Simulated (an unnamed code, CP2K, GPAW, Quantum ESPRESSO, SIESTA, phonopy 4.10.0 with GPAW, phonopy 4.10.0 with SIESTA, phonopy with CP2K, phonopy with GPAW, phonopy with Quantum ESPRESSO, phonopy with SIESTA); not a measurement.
# TiO2 (P-6m2): zone-centre modes from displaced atoms, part 2 of 3

Aim: the zone-centre modes of TiO2 (P-6m2) from the forces on displaced atoms, in more than one program.

Quantum ESPRESSO 7.5; DFT LDA, scalar-relativistic, plane waves, JTH PAW pseudopotentials (first level; the others are named where they enter).

So far, highest optical zone-centre mode (no LO-TO term) (cm⁻¹): step 5 (force constants by phonopy, Quantum ESPRESSO LDA (own cell)) 746.

### 8. From forces to phonons, GPAW LDA (own cell)

Level of this step: DFT LDA, scalar-relativistic, plane waves, GPAW PAW setups (phonopy 4.10.0 with GPAW).

File phonons.py:

```python
import numpy as np
import phonopy

ph = phonopy.load('phonopy_disp.yaml', produce_fc=False, is_nac=False)
f = np.load('forces.npy')
ph.forces = f - f.mean(axis=1, keepdims=True)
ph.produce_force_constants()
ph.symmetrize_force_constants()
ph.run_qpoints([[0, 0, 0]])
print('THz', np.round(ph.qpoints.frequencies[0], 3))
ph.set_irreps([0, 0, 0], degeneracy_tolerance=0.05)
ph.show_irreps()
```

The run is started by

```
python phonons.py
```

Log:

```text
THz [-9.052 -9.052 -0.     0.     0.    13.309 13.309 18.904 22.366]

-------------------------------
  Irreducible representations
-------------------------------
q-point: [0. 0. 0.]
Point group: -6m2
Point group at q-point: -6m2

Original rotation matrices:

     1         2         3         4         5         6
 --------  --------  --------  --------  --------  --------
  1  0  0  -1  1  0   0 -1  0   1  0  0  -1  1  0   0 -1  0
  0  1  0  -1  0  0   1 -1  0   0  1  0  -1  0  0   1 -1  0
  0  0  1   0  0 -1   0  0  1   0  0 -1   0  0  1   0  0 -1

     7         8         9        10        11        12
 --------  --------  --------  --------  --------  --------
  0 -1  0   1  0  0  -1  1  0   0 -1  0   1  0  0  -1  1  0
 -1  0  0   1 -1  0   0  1  0  -1  0  0   1 -1  0   0  1  0
  0  0 -1   0  0  1   0  0 -1   0  0  1   0  0 -1   0  0  1

Transformation matrix:

 1.000  0.000  0.000
 0.000  1.000  0.000
 0.000  0.000  1.000

Rotation matrices after transformation matrix:

     E        S3        C3        sgh       C3        S3
 --------  --------  --------  --------  --------  --------
  1  0  0  -1  1  0   0 -1  0   1  0  0  -1  1  0   0 -1  0
  0  1  0  -1  0  0   1 -1  0   0  1  0  -1  0  0   1 -1  0
  0  0  1   0  0 -1   0  0  1   0  0 -1   0  0  1   0  0 -1

    C'2       sgv       C'2       sgv       C'2       sgv
 --------  --------  --------  --------  --------  --------
  0 -1  0   1  0  0  -1  1  0   0 -1  0   1  0  0  -1  1  0
 -1  0  0   1 -1  0   0  1  0  -1  0  0   1 -1  0   0  1  0
  0  0 -1   0  0  1   0  0 -1   0  0  1   0  0 -1   0  0  1

Character table:

  1 (  -9.052): E''
    ( 2,   0.0) ( 1,   0.0) ( 1, 180.0) ( 2, 180.0) ( 1, 180.0) ( 1,   0.0)
    ( 0,   0.0) ( 0,   0.0) ( 0,   0.0) ( 0,   0.0) ( 0,   0.0) ( 0,   0.0)

  3 (  -0.000): Not found. Try adjusting tolerance value in IRREPS.
    ( 3,   0.0) ( 2, 180.0) ( 0,   0.0) ( 1,   0.0) ( 0,   0.0) ( 2, 180.0)
    ( 1, 180.0) ( 1,   0.0) ( 1, 180.0) ( 1,   0.0) ( 1, 180.0) ( 1,   0.0)

  6 (  13.309): E'
    ( 2,   0.0) ( 1, 180.0) ( 1, 180.0) ( 2,   0.0) ( 1, 180.0) ( 1, 180.0)
    ( 0,   0.0) ( 0,   0.0) ( 0,   0.0) ( 0,   0.0) ( 0,   0.0) ( 0,   0.0)

  8 (  18.904): A2''
    ( 1,   0.0) ( 1, 180.0) ( 1,   0.0) ( 1, 180.0) ( 1,   0.0) ( 1, 180.0)
    ( 1, 180.0) ( 1,   0.0) ( 1, 180.0) ( 1,   0.0) ( 1, 180.0) ( 1,   0.0)

  9 (  22.366): A1'
    ( 1,   0.0) ( 1,   0.0) ( 1,   0.0) ( 1,   0.0) ( 1,   0.0) ( 1,   0.0)
    ( 1,   0.0) ( 1,   0.0) ( 1,   0.0) ( 1,   0.0) ( 1,   0.0) ( 1,   0.0)
```

Numbers from this step:

| Item | Value |
| --- | --- |
| highest optical zone-centre mode (no LO-TO term) | 746.0 cm⁻¹ |
| lowest optical zone-centre mode | -301.9 cm⁻¹ |

No LO-TO term; unit eigenvectors of the mass-weighted matrix. Modes at Γ, with each element's share of the kinetic energy (negative means imaginary):

| mode | frequency (cm⁻¹) | Ti % | O % |
| --- | --- | --- | --- |
| 1 | -301.9 | 0 | 100 |
| 2 | -301.9 | 0 | 100 |
| 3 | 0.0 | 60 | 40 |
| 4 | 0.0 | 60 | 40 |
| 5 | 0.0 | 60 | 40 |
| 6 | 443.9 | 40 | 60 |
| 7 | 443.9 | 40 | 60 |
| 8 | 630.6 | 40 | 60 |
| 9 | 746.0 | 0 | 100 |

The highest optical mode goes from 745.6 cm⁻¹ in the first level to 746.0 cm⁻¹, in a cell 0.2 % larger.

### 9. The two compared: Quantum ESPRESSO LDA JTH PAW 50 (own cell) and GPAW LDA 650 (own cell)

Modes are matched by rank at each shared wavevector, so modes of unlike symmetry can be paired where their order differs.

Worked out from the results:

* root-mean-square difference: 2.92 cm⁻¹
* largest difference: 4.8 cm⁻¹

Mode numbers are those of the first run; the acoustic modes at Γ are left out. Frequencies side by side, by row:

| q (reciprocal lattice) | mode | Quantum ESPRESSO LDA JTH PAW 50 (own cell) (cm⁻¹) | GPAW LDA 650 (own cell) (cm⁻¹) |
| --- | --- | --- | --- |
| 0 0 0 | 1 | -306.7 | -301.9 |
| 0 0 0 | 2 | -306.7 | -301.9 |
| 0 0 0 | 6 | 445.5 | 443.9 |
| 0 0 0 | 7 | 445.5 | 443.9 |
| 0 0 0 | 8 | 630.4 | 630.6 |
| 0 0 0 | 9 | 745.6 | 746 |

The largest difference on the solved modes is 4.8 cm⁻¹, 0.64 % of the first level's highest frequency, between 307i and 302i cm⁻¹ as paired by rank.

### 10. The level's own cell, SIESTA LDA TZP

A level has its own equilibrium cell, which is sought here; levels that aren't relaxed below take the first one's cell. Strictly confined atomic orbitals (TZP) keep the basis small; forces then carry an error of the basis and a ripple from the real-space grid.

This step: DFT LDA, numerical atomic orbitals (TZP), PseudoDojo norm-conserving pseudopotentials converted to PSML (SIESTA 5.4.2).

File relax.py:

```python
import os
import numpy as np
from ase.io import read, write
from ase.units import Rydberg
from ase.calculators.siesta import Siesta
from ase.calculators.siesta.parameters import Species
from ase.constraints import FixSymmetry
from ase.optimize import BFGS
from ase.filters import FrechetCellFilter

def calculator(label):
    return Siesta(label='siesta', directory=label, command='mpirun -n 2 siesta < PREFIX.fdf > PREFIX.out', xc='PW92', basis_set='TZP',
                  energy_shift=0.02 * Rydberg, mesh_cutoff=800 * Rydberg, spin='non-polarized', pseudo_path=os.path.abspath('pseudo'), symlink_pseudos=True,
                  species=[Species(symbol=e, basis_set='TZP', pseudopotential=e + '.psml') for e in ['Ti', 'O']],
                  fdf_arguments={'kgrid.MonkhorstPack': ['9 0 0 0.0', '0 9 0 0.0', '0 0 1 0.0'], 'SCF.DM.Tolerance': 1e-6, 'MaxSCFIterations': 200, 'SCF.MustConverge': True,
                                 'ElectronicTemperature': '0.01 eV', 'SCF.Mixer.Weight': 0.2, 'SCF.Mixer.History': 8, 'Diag.ParallelOverK': True,
                                 'Grid.CellSampling': ['0.5 0.5 0.0', '0.5 0.0 0.5', '0.0 0.5 0.5']})

atoms = read('POSCAR')
atoms.set_constraint(FixSymmetry(atoms, symprec=1e-3))
atoms.calc = calculator('relax')
opt = BFGS(FrechetCellFilter(atoms, mask=[1, 1, 0, 0, 0, 1]), trajectory='relax.traj')
if not opt.run(fmax=0.002, steps=80):
    raise RuntimeError('relaxation not converged')
print('cell', atoms.cell.cellpar().round(4), 'volume per atom', round(atoms.get_volume() / len(atoms), 4))
```

File POSCAR:

```
Ti O 
 1.0000000000000000
     2.8266973169689691    0.0000000000000000    0.0000000000000000
    -1.4133486834844842    2.4479916708706839    0.0000000000000000
     0.0000000000000000    0.0000000000000000   20.0000000000000000
 Ti  O  
   1   2
Direct
  0.3333333333333334  0.6666666666666666  0.5000000000000000
  0.6666666666666666  0.3333333333333334  0.5555455000000000
  0.6666666666666666  0.3333333333333334  0.4444545000000000
```

The run is started by

```
python relax.py
```

Log:

```text
[clock times left out]
Step          Energy          fmax
BFGS:    0    -2514.110327        0.694849
BFGS:    1    -2514.125175        0.529844
BFGS:    2    -2514.141278        0.257140
BFGS:    3    -2514.143313        0.191448
BFGS:    4    -2514.144841        0.014531
BFGS:    5    -2514.144847        0.000189
cell [  2.7826   2.7826  20.      90.      90.     120.    ] volume per atom 44.7046
```

The steps of the relaxation:

| step | energy less that of the first step (eV) | largest force (eV/Å) | volume (Å³) |
| --- | --- | --- | --- |
| 1 | 0.0000 | 0.3686 | 138.39 |
| 2 | -0.0148 | 0.1375 | 137.48 |
| 3 | -0.0310 | 0.2571 | 135.13 |
| 4 | -0.0330 | 0.1915 | 134.66 |
| 5 | -0.0345 | 0.0147 | 134.11 |
| 6 | -0.0345 | 0.0025 | 134.11 |

| cell as run | before | after | change |
| --- | --- | --- | --- |
| a (Å) | 2.827 | 2.783 | -1.6 % |
| b (Å) | 2.827 | 2.783 | -1.6 % |

The relaxed structure:

```
Ti O
1.0
     2.78264    0.00000    0.00000
    -1.39132    2.40983    0.00000
     0.00000    0.00000   20.00000
Ti O
1 2
Direct
  0.33333 0.66667 0.50000
  0.66667 0.33333 0.55535
  0.66667 0.33333 0.44465
```

Numbers from this step:

```
area per atom : 2.235 Å²
```

The free energy falls by 11.5 meV an atom, and the optimiser's largest gradient, the cell's included, ends at 1.9e-4 eV/Å.

### 11. Forces on displaced atoms, SIESTA LDA TZP (own cell)

In this tall cell the chosen directions point almost along c, so the in-plane shifts are only some thousandths of an Å and the in-plane and shear modes carry more noise.

File forces.py:

```python
import os
import numpy as np
from ase.io import read, write
from ase.units import Rydberg
from ase.calculators.siesta import Siesta
from ase.calculators.siesta.parameters import Species
from glob import glob

def calculator(label):
    return Siesta(label='siesta', directory=label, command='mpirun -n 2 siesta < PREFIX.fdf > PREFIX.out', xc='PW92', basis_set='TZP',
                  energy_shift=0.02 * Rydberg, mesh_cutoff=800 * Rydberg, spin='non-polarized', pseudo_path=os.path.abspath('pseudo'), symlink_pseudos=True,
                  species=[Species(symbol=e, basis_set='TZP', pseudopotential=e + '.psml') for e in ['Ti', 'O']],
                  fdf_arguments={'kgrid.MonkhorstPack': ['9 0 0 0.0', '0 9 0 0.0', '0 0 1 0.0'], 'SCF.DM.Tolerance': 1e-6, 'MaxSCFIterations': 200, 'SCF.MustConverge': True,
                                 'ElectronicTemperature': '0.01 eV', 'SCF.Mixer.Weight': 0.2, 'SCF.Mixer.History': 8, 'Diag.ParallelOverK': True,
                                 'Grid.CellSampling': ['0.5 0.5 0.0', '0.5 0.0 0.5', '0.0 0.5 0.5']})

forces = []
for name in sorted(glob('POSCAR-*')):
    atoms = read(name, format='vasp')
    atoms.calc = calculator(name.replace('POSCAR', 'disp'))
    forces.append(atoms.get_forces())
    print(name, 'energy', round(atoms.get_potential_energy(), 6), 'eV  largest force', round(float(abs(forces[-1]).max()), 5), 'eV/A', flush=True)
np.save('forces.npy', np.array(forces))
```

File POSCAR:

```
Ti O 
 1.0000000000000000
     2.7826362853972326    0.0000000000000000    0.0000000000000000
    -1.3913181176986160    2.4098337270801253    0.0000000000000000
     0.0000000000000000    0.0000000000000000   20.0000000000000000
 Ti  O  
   1   2
Direct
  0.3333333333333333  0.6666666666666666  0.5000000000000000
  0.6666666666666666  0.3333333333333333  0.5553524000000000
  0.6666666666666666  0.3333333333333333  0.4446476000000000
```

File displace.py:

```python
import phonopy
from phonopy.interface.calculator import read_crystal_structure, write_supercells_with_displacements

cell, info = read_crystal_structure('POSCAR', interface_mode='vasp')
ph = phonopy.Phonopy(cell, supercell_matrix=[1, 1, 1], primitive_matrix='P')
ph.generate_displacements(distance=0.02)
write_supercells_with_displacements('vasp', ph.supercell, ph.supercells_with_displacements)
ph.save('phonopy_disp.yaml')
print(len(ph.supercells_with_displacements), 'displaced supercells of', len(ph.supercell), 'atoms')
```

The run is started by

```
python displace.py
python forces.py
```

Log:

```text
POSCAR-001 energy -2514.138628 eV  largest force 0.6194 eV/A
POSCAR-002 energy -2514.139987 eV  largest force 0.4935 eV/A
POSCAR-003 energy -2514.139641 eV  largest force 0.52646 eV/A
```

Worked out from the results:

```
net force left over, by displaced cell : 0.00455, 0.00558, 0.00804 eV/Å
```

The largest force components lie between 0.49 and 0.62 eV/Å.

### 12. Force constants by phonopy, SIESTA LDA TZP (own cell)

phonons.py is that of step 8.

The run is started by

```
python phonons.py
```

Log:

```text
THz [-9.735 -9.735 -0.     0.     0.    14.264 14.264 19.965 23.383]

-------------------------------
  Irreducible representations
-------------------------------
q-point: [0. 0. 0.]
Point group: -6m2
Point group at q-point: -6m2

Original rotation matrices:

     1         2         3         4         5         6
 --------  --------  --------  --------  --------  --------
  1  0  0  -1  1  0   0 -1  0   1  0  0  -1  1  0   0 -1  0
  0  1  0  -1  0  0   1 -1  0   0  1  0  -1  0  0   1 -1  0
  0  0  1   0  0 -1   0  0  1   0  0 -1   0  0  1   0  0 -1

     7         8         9        10        11        12
 --------  --------  --------  --------  --------  --------
[...]
Transformation matrix:

 1.000  0.000  0.000
 0.000  1.000  0.000
 0.000  0.000  1.000

Rotation matrices after transformation matrix:

     E        S3        C3        sgh       C3        S3
 --------  --------  --------  --------  --------  --------
[...]
C'2       sgv       C'2       sgv       C'2       sgv
 --------  --------  --------  --------  --------  --------
[...]
-1  0  0   1 -1  0   0  1  0  -1  0  0   1 -1  0   0  1  0
  0  0 -1   0  0  1   0  0 -1   0  0  1   0  0 -1   0  0  1

Character table:

  1 (  -9.735): E''
    ( 2,   0.0) ( 1,   0.0) ( 1, 180.0) ( 2, 180.0) ( 1, 180.0) ( 1,   0.0)
    ( 0,   0.0) ( 0,   0.0) ( 0,   0.0) ( 0,   0.0) ( 0,   0.0) ( 0,   0.0)

  3 (  -0.000): Not found. Try adjusting tolerance value in IRREPS.
    ( 3,   0.0) ( 2, 180.0) ( 0,   0.0) ( 1,   0.0) ( 0,   0.0) ( 2, 180.0)
[...]
6 (  14.264): E'
[...]
8 (  19.965): A2''
[...]
9 (  23.383): A1'
    ( 1,   0.0) ( 1,   0.0) ( 1,   0.0) ( 1,   0.0) ( 1,   0.0) ( 1,   0.0)
    ( 1,   0.0) ( 1,   0.0) ( 1,   0.0) ( 1,   0.0) ( 1,   0.0) ( 1,   0.0)
```

Numbers from this step:

* highest optical zone-centre mode (no LO-TO term): 780.0 cm⁻¹
* lowest optical zone-centre mode: -324.7 cm⁻¹

No LO-TO term; unit eigenvectors of the mass-weighted matrix. Modes at Γ, with each element's share of the kinetic energy (negative means imaginary):

| mode | frequency (cm⁻¹) | Ti % | O % |
| --- | --- | --- | --- |
| 1 | -324.7 | 0 | 100 |
| 2 | -324.7 | 0 | 100 |
| 3 | 0.0 | 60 | 40 |
| 4 | 0.0 | 60 | 40 |
| 5 | 0.0 | 60 | 40 |
| 6 | 475.8 | 40 | 60 |
| 7 | 475.8 | 40 | 60 |
| 8 | 666.0 | 40 | 60 |
| 9 | 780.0 | 0 | 100 |

The highest optical mode goes from 746 cm⁻¹ in the first level to 780 cm⁻¹, in a cell 3.1 % smaller, which alone would push it that way.

### 13. The two compared: Quantum ESPRESSO LDA JTH PAW 50 (own cell) and SIESTA LDA TZP (own cell)

Modes are paired by rank here, not by symmetry.

Worked out from the results:

```
root-mean-square difference : 28.66 cm⁻¹
largest difference          : 35.52 cm⁻¹
```

Mode numbers are those of the first run; the acoustic modes at Γ are left out. Frequencies side by side, by row:

| q (reciprocal lattice) | mode | Quantum ESPRESSO LDA JTH PAW 50 (own cell) (cm⁻¹) | SIESTA LDA TZP (own cell) (cm⁻¹) |
| --- | --- | --- | --- |
| 0 0 0 | 1 | -306.7 | -324.7 |
| 0 0 0 | 2 | -306.7 | -324.7 |
| 0 0 0 | 6 | 445.5 | 475.8 |
| 0 0 0 | 7 | 445.5 | 475.8 |
| 0 0 0 | 8 | 630.4 | 666 |
| 0 0 0 | 9 | 745.6 | 780 |

The largest difference on the solved modes is 35.5 cm⁻¹, 4.8 % of the first level's highest frequency, between 630 and 666 cm⁻¹ as paired by rank.

### 14. Atoms to rest in the given cell, CP2K GFN1-xTB

The cell is kept, and the atoms are brought to rest at this level, so that the force constants belong to its own geometry. Extended tight binding keeps a minimal basis and fitted matrix elements, to save cost against DFT; its parameters were fitted to molecules.

This step: GFN1-xTB tight binding, periodic (CP2K 2026.2).

File relax.py:

```python
import os
import numpy as np
from ase.io import read, write
from ase.calculators.cp2k import CP2K
from ase.constraints import FixSymmetry
from ase.optimize import BFGS

INP = '''&FORCE_EVAL
 &DFT
  &QS
   METHOD xTB
   EPS_DEFAULT 1E-12
   &XTB
    GFN_TYPE 1
    DO_EWALD T
    CHECK_ATOMIC_CHARGES F
   &END
  &END
  &POISSON
   &EWALD
    EWALD_TYPE SPME
    ALPHA 1.0
    GMAX 75
   &END
  &END
  &KPOINTS
   SCHEME MONKHORST-PACK 9 9 1
   GAMMA_CENTERED T
  &END
  &SCF
   EPS_SCF 1E-6
   SCF_GUESS ATOMIC
   ADDED_MOS 8
   &DIAGONALIZATION
   &END
   &MIXING
    METHOD BROYDEN_MIXING
    ALPHA 0.2
    NBUFFER 10
   &END
   &SMEAR
    METHOD FERMI_DIRAC
    ELECTRONIC_TEMPERATURE 300
   &END
  &END
 &END
&END'''

def calculator(label):
    return CP2K(command='mpirun -n 2 cp2k.psmp -s', label=label, xc=None, basis_set=None, basis_set_file=None, potential_file=None,
                pseudo_potential=None, cutoff=None, max_scf=200, poisson_solver=None, stress_tensor=False, print_level='MEDIUM', inp=INP)

atoms = read('POSCAR')
atoms.set_constraint(FixSymmetry(atoms, symprec=1e-3))
atoms.calc = calculator('relax')
opt = BFGS(atoms, trajectory='relax.traj')
if not opt.run(fmax=0.002, steps=80):
    raise RuntimeError('relaxation not converged')
print('cell', atoms.cell.cellpar().round(4), 'volume per atom', round(atoms.get_volume() / len(atoms), 4))
```

File POSCAR:

```
Ti O 
 1.0000000000000000
     2.8266973169689691    0.0000000000000000    0.0000000000000000
    -1.4133486834844842    2.4479916708706839    0.0000000000000000
     0.0000000000000000    0.0000000000000000   20.0000000000000000
 Ti  O  
   1   2
Direct
  0.3333333333333334  0.6666666666666666  0.5000000000000000
  0.6666666666666666  0.3333333333333334  0.5555455000000000
  0.6666666666666666  0.3333333333333334  0.4444545000000000
```

The run is started by

```
python relax.py
```

Log:

```text
[clock times left out]
Step          Energy          fmax
BFGS:    0     -291.198395        0.010064
BFGS:    1     -291.198284        0.005957
BFGS:    2     -291.198397        0.000034
cell [  2.8267   2.8267  20.      90.      90.     120.    ] volume per atom 46.1315
```

Hardly anything moved in the relaxation; the energy changed by under 0.2 meV an atom.

Worked out from the results:

```
area per atom : 2.307 Å²
```

The free energy falls by 0.0 meV an atom, and the optimiser's largest gradient ends at 3.4e-5 eV/Å.

### 15. Displaced cells, CP2K GFN1-xTB

In this tall cell the chosen directions point almost along c, so the in-plane shifts are only some thousandths of an Å and the in-plane and shear modes carry more noise.

File forces.py:

```python
import os
import numpy as np
from ase.io import read, write
from ase.calculators.cp2k import CP2K
from glob import glob

INP = '''&FORCE_EVAL
 &DFT
  &QS
   METHOD xTB
   EPS_DEFAULT 1E-12
   &XTB
    GFN_TYPE 1
    DO_EWALD T
    CHECK_ATOMIC_CHARGES F
   &END
  &END
  &POISSON
   &EWALD
    EWALD_TYPE SPME
    ALPHA 1.0
    GMAX 75
   &END
  &END
  &KPOINTS
   SCHEME MONKHORST-PACK 9 9 1
   GAMMA_CENTERED T
  &END
  &SCF
   EPS_SCF 1E-6
   SCF_GUESS ATOMIC
   ADDED_MOS 8
   &DIAGONALIZATION
   &END
   &MIXING
    METHOD BROYDEN_MIXING
    ALPHA 0.2
    NBUFFER 10
   &END
   &SMEAR
    METHOD FERMI_DIRAC
    ELECTRONIC_TEMPERATURE 300
   &END
  &END
 &END
&END'''

def calculator(label):
    return CP2K(command='mpirun -n 2 cp2k.psmp -s', label=label, xc=None, basis_set=None, basis_set_file=None, potential_file=None,
                pseudo_potential=None, cutoff=None, max_scf=200, poisson_solver=None, stress_tensor=False, print_level='MEDIUM', inp=INP)

forces = []
for name in sorted(glob('POSCAR-*')):
    atoms = read(name, format='vasp')
    atoms.calc = calculator(name.replace('POSCAR', 'disp'))
    forces.append(atoms.get_forces())
    print(name, 'energy', round(atoms.get_potential_energy(), 6), 'eV  largest force', round(float(abs(forces[-1]).max()), 5), 'eV/A', flush=True)
    atoms.calc.close()
np.save('forces.npy', np.array(forces))
```

File POSCAR:

```
Ti O 
 1.0000000000000000
     2.8266973169689691    0.0000000000000000    0.0000000000000000
    -1.4133486834844842    2.4479916708706839    0.0000000000000000
     0.0000000000000000    0.0000000000000000   20.0000000000000000
 Ti  O  
   1   2
Direct
  0.3333333333333333  0.6666666666666666  0.5000000000000000
  0.6666666666666666  0.3333333333333333  0.5555279000000000
  0.6666666666666666  0.3333333333333333  0.4444721000000000
```

displace.py, as its differences from that of step 11:

```diff
@@ -5,3 +5,3 @@
 ph = phonopy.Phonopy(cell, supercell_matrix=[1, 1, 1], primitive_matrix='P')
-ph.generate_displacements(distance=0.02)
+ph.generate_displacements(distance=0.03)
 write_supercells_with_displacements('vasp', ph.supercell, ph.supercells_with_displacements)
```

The run is started by

```
python displace.py
python forces.py
```

Log:

```text
POSCAR-001 energy -291.191667 eV  largest force 0.44962 eV/A
POSCAR-002 energy -291.190566 eV  largest force 0.52156 eV/A
POSCAR-003 energy -291.190229 eV  largest force 0.55559 eV/A
```

Worked out from the results:

```
net force left over, by displaced cell : 0, 0, 0 eV/Å
```

The largest force components lie between 0.45 and 0.56 eV/Å.

(Continued in part 3 of 3.)

[Host names and launcher messages were left out of these logs when they were recorded.]

[Logs are printed without paths, hosts, clocks, repeated set-up lines and the standing remarks that a program may print on its own settings, such as how far it seeks lower states.]

[Hosts, paths, dates, database ids (printed as entryN), source tags and the programs' standing remarks are cut or masked in the printed files.]
